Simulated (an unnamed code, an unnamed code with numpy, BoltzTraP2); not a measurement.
# Li3SI (invented, antiperovskite type): deformation potentials from strained cells, part 2 of 2

Wanted: volume and shear deformation potentials of Li3SI (invented, antiperovskite type), with elastic constants from the same runs. The cell was relaxed beforehand at this level; its volume lies 30.3 % under that of the starting entry.

unnamed code; DFT LDA, scalar-relativistic, plane waves, PAW.

So far. Step 7 (Strained cell: along z, -0.5 %): The run ends at a pressure of 0.17 GPa. Step 8 (Strained cell: shear along [111], +0.5 %): The run ends at a pressure of 0.01 GPa.

**9. Strained cell: shear along [111], -0.5 %**

The same strain reversed: the difference of the two runs gives the linear term.

The cell differs from the one that the last finished run ended in (α 89.4 → 90.6°, β 89.4 → 90.6°, γ 89.4 → 90.6°).

File input.yaml:

```yaml
crystal:
  lattice:
    - [4.6098687129, -0.0230493436, -0.0230493436]
    - [-0.0230493436, 4.6098687129, -0.0230493436]
    - [-0.0230493436, -0.0230493436, 4.6098687129]
  atoms:
    - { symbol: I, position: [0.0, 0.0, 0.0] }
    - { symbol: S, position: [0.5, 0.5, 0.5] }
    - { symbol: Li, position: [0.5, 0.5, 0.0] }
    - { symbol: Li, position: [0.5, 0.0, 0.5] }
    - { symbol: Li, position: [0.0, 0.5, 0.5] }
kpoints:
  mp_grid: { grid: [4, 4, 4] }
hamiltonian:
  xc: lda
scf:
  occupations: { method: gaussian, width: 0.01 }
  n_extra_bands: 8
output:
  forces: true
  stress: true
  eigenvalues: true
  eigenstates:
    kpoints:
      - [0.0, 0.5, 0.5]
      - [0.5, 0.0, 0.5]
      - [0.5, 0.5, 0.0]
      - [0.0, 0.0, 0.0]
      - [0.0, 0.5, 0.5]
      - [0.5, 0.0, 0.5]
      - [0.5, 0.5, 0.0]
  write_potential: true
  volumetric_format: npy
```

Launch:

```sh
$ dft run input.yaml --threads 4 --pin off --max-ram 9216MiB --backend cpu --events-out ev --progress --plain --runs-dir out
```

Numbers of over 12 decimals in the logs are rounded to 6 here.

Output:

```text
[...]
Crystal: 5 atoms, lattice volume = 97.956 Å³
Basis set: ecut = 420 eV, 1917 PW (Γ)
Bands: 24, of which v1, the nominal top of the filled ones, is band 16 counted from 1 (15 counted from 0)
Symmetry: 12 space group operations
[...]
k-points: 13 of 64
[...]
k-point 0: bands = [... 12 lower, 1.1390, 3.2506, 3.2506, 3.3405, 7.3604, 8.0977, 8.0977, 11.8043, ... 4 higher]
  k-point 1: bands = [... 12 lower, 1.4153, 2.5564, 2.9365, 2.9710, 8.1554, 8.2821, 9.4348, 10.4298, ... 4 higher]
  k-point 2: bands = [... 12 lower, 2.0180, 2.0413, 2.2552, 2.2827, 8.2216, 9.3496, 10.4815, 10.6483, ... 4 higher]
  k-point 12: bands = [... 12 lower, 1.0749, 2.1397, 2.1397, 2.1718, 10.2688, 10.2688, 10.4193, 10.7576, ... 4 higher]
[key lines of the parts left out:]
SCF converged after 6 iterations
Free energy (F): -8836.672743 eV
Fermi energy:    5.165690 eV
P = ⅓ Tr σ = 0.0086 GPa (0.086 kbar)
```

Run time: 0.83 s. Hardware: 4 threads of Arm Neoverse V2, shared host; peak memory 0.36 GiB.

From the run's Fermi level; bands 1 to 16 are filled. Levels at the listed points:

```
 k1   k2   k3  band 14 (eV)  band 15 (eV)  band 16 (eV)  band 17 (eV)  band 18 (eV)  band 19 (eV)
  0  0.5  0.5        -2.636        -1.642        -1.601         1.601         3.306         3.438
0.5    0  0.5        -2.636        -1.642        -1.601         1.601         3.306         3.438
0.5  0.5    0        -2.636        -1.642        -1.601         1.601         3.306         3.438
  0    0    0        -1.915        -1.915        -1.825         2.195         2.932         2.932
  0  0.5  0.5        -2.636        -1.642        -1.601         1.601         3.306         3.438
0.5    0  0.5        -2.636        -1.642        -1.601         1.601         3.306         3.438
0.5  0.5    0        -2.636        -1.642        -1.601         1.601         3.306         3.438
```

The run ends at a pressure of 0.01 GPa.

**10. Deformation potentials**

Levels of different cells share no zero. Differences between bands need none; single edges are taken against the potential at the nuclei and a deep semicore band.

This step: DFT LDA, scalar-relativistic, plane waves, PAW (unnamed code with numpy post-processing).

Numbers from this step:

```yaml
bulk_modulus: 32.1 GPa
conduction_volume_potential: -0.736 eV, from the deepest semicore band
valence_volume_potential: -1.763 eV, from the deepest semicore band
c11: 65.5 GPa
c12: 15.5 GPa
c44: 18.5 GPa
effective_acoustic_potentials: 0.74 eV, electrons, as the scattering model takes them: the volume part, with a shear part where a uniaxial potential or b and d were obtained; below cubic symmetry the r.m.s. over the strain directions that were run, each counted once
volume_deformation_potential_of_the_gap: 1.027 eV, dE_gap/dlnV
pressure_coefficient_of_the_gap: -32 meV/GPa
```

Central differences at +-0.005; hydro per unit volume strain; trig: xy = yz = xz; mean over a degenerate set; potential at the nuclei: smooth potential under a Gaussian of 0.2 Å, mean over atoms; neither reference gives absolute potentials. Deformation, by row:

```
strain        band  point  kx (Å⁻¹)  ky (Å⁻¹)  kz (Å⁻¹)  dE/d(strain), from the electrostatic potential at the nuclei (eV)  the same from the deepest semicore band (eV)  lowest branch less the mean (eV)  highest branch less the mean (eV)
 hydro  conduction      M         0    -0.681    -0.681                                                              1.365                                        -0.736                                 -                                  -
 hydro  conduction      Γ         0         0         0                                                             -3.791                                        -5.892                                 -                                  -
 hydro     valence      M         0    -0.681    -0.681                                                              0.338                                        -1.763                                 0                                  0
    zz  conduction      M         0    -0.681    -0.681                                                                3.3                                         1.198                                 -                                  -
    zz  conduction      M    -0.681    -0.681         0                                                             -2.517                                         -4.62                                 -                                  -
    zz  conduction      Γ         0         0         0                                                             -3.793                                        -5.895                                 -                                  -
    zz     valence      M         0    -0.681    -0.681                                                              1.182                                         -0.92                             -0.29                               0.29
    zz     valence      M    -0.681    -0.681         0                                                             -1.359                                        -3.462                                 0                                  0
  trig  conduction      M         0    -0.681    -0.681                                                             -0.008                                         0.004                                 -                                  -
  trig  conduction      Γ         0         0         0                                                              0.007                                         0.019                                 -                                  -
  trig     valence      M         0    -0.681    -0.681                                                             -0.013                                        -0.001                            -3.728                              3.728
```

One per cent more volume, by uniform scaling, moves the gap of 3.23 eV by +10 meV.

**11. What came out**

```yaml
bulk_modulus: 32.1 GPa
conduction_volume_potential: -0.736 eV, from the deepest semicore band
valence_volume_potential: -1.763 eV, from the deepest semicore band
c11: 65.5 GPa
c12: 15.5 GPa
c44: 18.5 GPa
effective_acoustic_potentials: 0.74 eV, electrons, as the scattering model takes them: the volume part, with a shear part where a uniaxial potential or b and d were obtained; below cubic symmetry the r.m.s. over the strain directions that were run, each counted once
volume_deformation_potential_of_the_gap: 1.027 eV, dE_gap/dlnV
pressure_coefficient_of_the_gap: -32 meV/GPa
```

What this shows: The gap changes by 1.03 eV per unit of uniform volume strain, and by -32 meV per GPa of hydrostatic pressure. Uniform shrinking of the cell narrows the gap. Differences between bands need no reference. Shifts of a single edge depend on the reference, and neither one used here is absolute. Spin–orbit coupling is left out, which can shift and split bands of the heavier elements. The structure was built on a prototype and is not known to exist; its stability against other structures was not tested. A zone-centre mode is imaginary: this structure is unstable and would distort.

[Launcher and loader lines and one remark on files are left out of these logs.]

[Logs are printed without paths, hosts, clocks, repeated set-up lines and the standing remarks that a program may print on its own settings, such as how far it seeks lower states.]

[Hosts, paths, dates, database ids (printed as entryN), source tags and the programs' standing remarks are cut or masked in the printed files.]
